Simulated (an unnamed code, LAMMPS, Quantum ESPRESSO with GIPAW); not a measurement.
# From local structure to NMR parameters in Si4Al4Na7F7O14

The model is a fluorine-bearing aluminosilicate glass of 36 atoms, Si4Al4Na7F7O14, relaxed by DFT.

```xyz
36
Lattice="8.3995 0.1889 -0.3598 0.1889 7.8142 -0.1068 -0.3598 -0.1068 7.8883" Properties=species:S:1:pos:R:3 pbc="T T T"
Si    6.0285    1.7297    1.4316
Si    1.2968    3.1533    0.6790
Si    7.1228    1.8649    6.4739
Si    0.5191    0.7049    2.3871
Al    7.2508    6.7250    5.1323
Al    8.0756    6.0284    0.4215
Al    4.2105    4.3636    0.9792
Al    5.3458    6.6929    2.5583
Na    2.2490    5.9338    3.6284
Na    8.3165    3.7604    3.1879
Na    1.2100    4.6920    6.1903
Na    4.5057    7.1215    6.2752
Na    3.1952    1.7084    3.4226
Na    1.5658    0.5833    5.8813
Na    3.9922    3.4858    5.7504
F     6.7128    5.9375    1.5995
F     6.3615    2.9090    5.4797
F     2.1099    3.6517    4.3680
F     2.5565    6.3171    5.8822
F     3.6650    1.3300    5.6109
F     4.6606    4.8182    7.4385
F     8.3833    5.8433    4.1219
O     5.7614    6.6846    4.2405
O     6.4598    1.6715   -0.1851
O     7.4677    1.7433    2.2680
O     7.5384    0.5787    5.6261
O     0.1148    2.4891    7.2206
O     2.7369    3.7113    0.1866
O     4.0187    5.6638    2.1153
O     0.4510    4.3567    1.3733
O     0.4432    7.3266    1.2220
O     5.1626    3.0657    1.7156
O     7.3717    5.8493    6.6321
O     5.1311    0.4490    1.8626
O     1.3007    0.3145    3.6987
O     1.4915    1.8888    1.6772
```

Atoms are numbered through the whole cell, in this order.

```tsv
atom	surroundings	further	mean bond (Å)	bridge angle (°)
Al5	Al[4]	FO3; next 2 Al, 1 Si	1.752	142
Al6	Al[4]	FO3; next 2 Al, 2 Si	1.756	146
Al7	Al[4]	FO3; next 1 Al, 2 Si	1.760	134
Al8	Al[4]	FO3; next 3 Al, 1 Si	1.766	138
Na9	Na[5]	F3O2	2.363	-
Na10	Na[5]	F2O3	2.468	-
Na11	Na[6]	F3O3	2.405	-
Na12	Na[4]	F3O	2.355	-
Na13	Na[6]	F2O4	2.538	-
Na14	Na[5]	F2O3	2.375	-
Na15	Na[5]	F4O	2.413	-
```

Estimate the calculated NMR parameters of the sites listed (PBE; shieldings by GIPAW, field gradients by a separate PAW run).

Reference lines, from the same functional and files: 23Na: δ = (558.5 − σ) / 1.367, zero at aqueous Na+, fitted to 5 measured sites in Na2S, Na2Si2O5, NaCl, NaF and NaOH, with a scatter of 2.9 ppm (standard error over the points kept). Those crystals were relaxed in atoms and cell by the unnamed code on the PAW set used for this model (soft_1). The σ that goes into the line is σ_iso plus the shape term of a spherical sample, 6.8 ppm here. No line is used for 19F: its fit to 4 measured sites scatters by 11 ppm, over our bar. Of the shifts, some of 23Na (fitted from 7.17 to 49.8 ppm) lie beyond the fitted range, where the error can exceed the scatter.

σ_iso holds no macroscopic shape term. C_Q is for 23Na and 27Al.

```tsv
atom	σ_iso (ppm)	span (ppm)	δ_iso (ppm)	C_Q (MHz)	η_Q
Al5	491.3	71.2	-	-10.38	0.68
Al6	498.5	87.7	-	14.04	0.36
Al7	493.1	61.9	-	-7.42	0.84
Al8	489.7	112.6	-	17.34	0.32
Na9	541.5	30.8	7.4	3.84	0.56
Na10	554.8	27.9	-2.3	-2.91	0.22
Na11	533.6	15.1	13.2	-1.55	0.24
Na12	551.0	22.4	0.5	2.28	0.80
Na13	551.0	11.5	0.5	-1.78	0.94
Na14	541.6	11.5	7.4	-1.68	0.44
Na15	554.0	36.6	-1.7	-4.06	0.99
```

The 23Na classes overlap, and bond length explains only part of their spread (correlation with the shift -0.41 over 7 atoms). The shares of structural units belong to this one small cell, cooled at 50 K/ps, and are not those of a real glass; strain and the lack of motion tend to raise C_Q of tetrahedral and modifier sites. In tests on four oxide crystals this set-up gave field gradients 4 to 9 % above those of a second PAW code at oxygen, and 6 % below at Al in corundum. The response used a single k-point, (¼, ¼, ¼). In tests on three oxide cells of about 25 atoms that left errors of 1 to 3.5 ppm on Si and Al, under 1 ppm on B, Li and H and 5 to 12 ppm on O (r.m.s., against a shifted 2×2×2 mesh); other nuclei were not tested. Spans missed by up to 10 ppm on Si and Al and by tens of ppm on O, so none are given for anions.

Wall times in the study that this comes from, which may hold more runs than are used here (PBE, Na7Al4Si4O14F7, 36 atoms), on shared hosts:

| program | run | k-mesh | cutoff | hardware | wall time |
| --- | --- | --- | --- | --- | --- |
| unnamed code | SCF and fields at the nuclei | 2×2×2 | 420 eV | 4 threads of Intel Xeon 6975P-C (Granite Rapids) | 10 s |

Each time is that of one step. Some steps read the files of earlier runs, which need not all be listed here.

[Logs are printed without paths, hosts, clocks, repeated set-up lines and the standing remarks that a program may print on its own settings, such as how far it seeks lower states.]

[Hosts, paths, dates, database ids (printed as entryN), source tags and the programs' standing remarks are cut or masked in the printed files.]

[Where a shifted k mesh is named, it is that of the shielding runs; field gradients and relaxations by the unnamed code can have run on the unshifted mesh.]

[This study's Quantum ESPRESSO runs used a patched development version (8.0dev).]
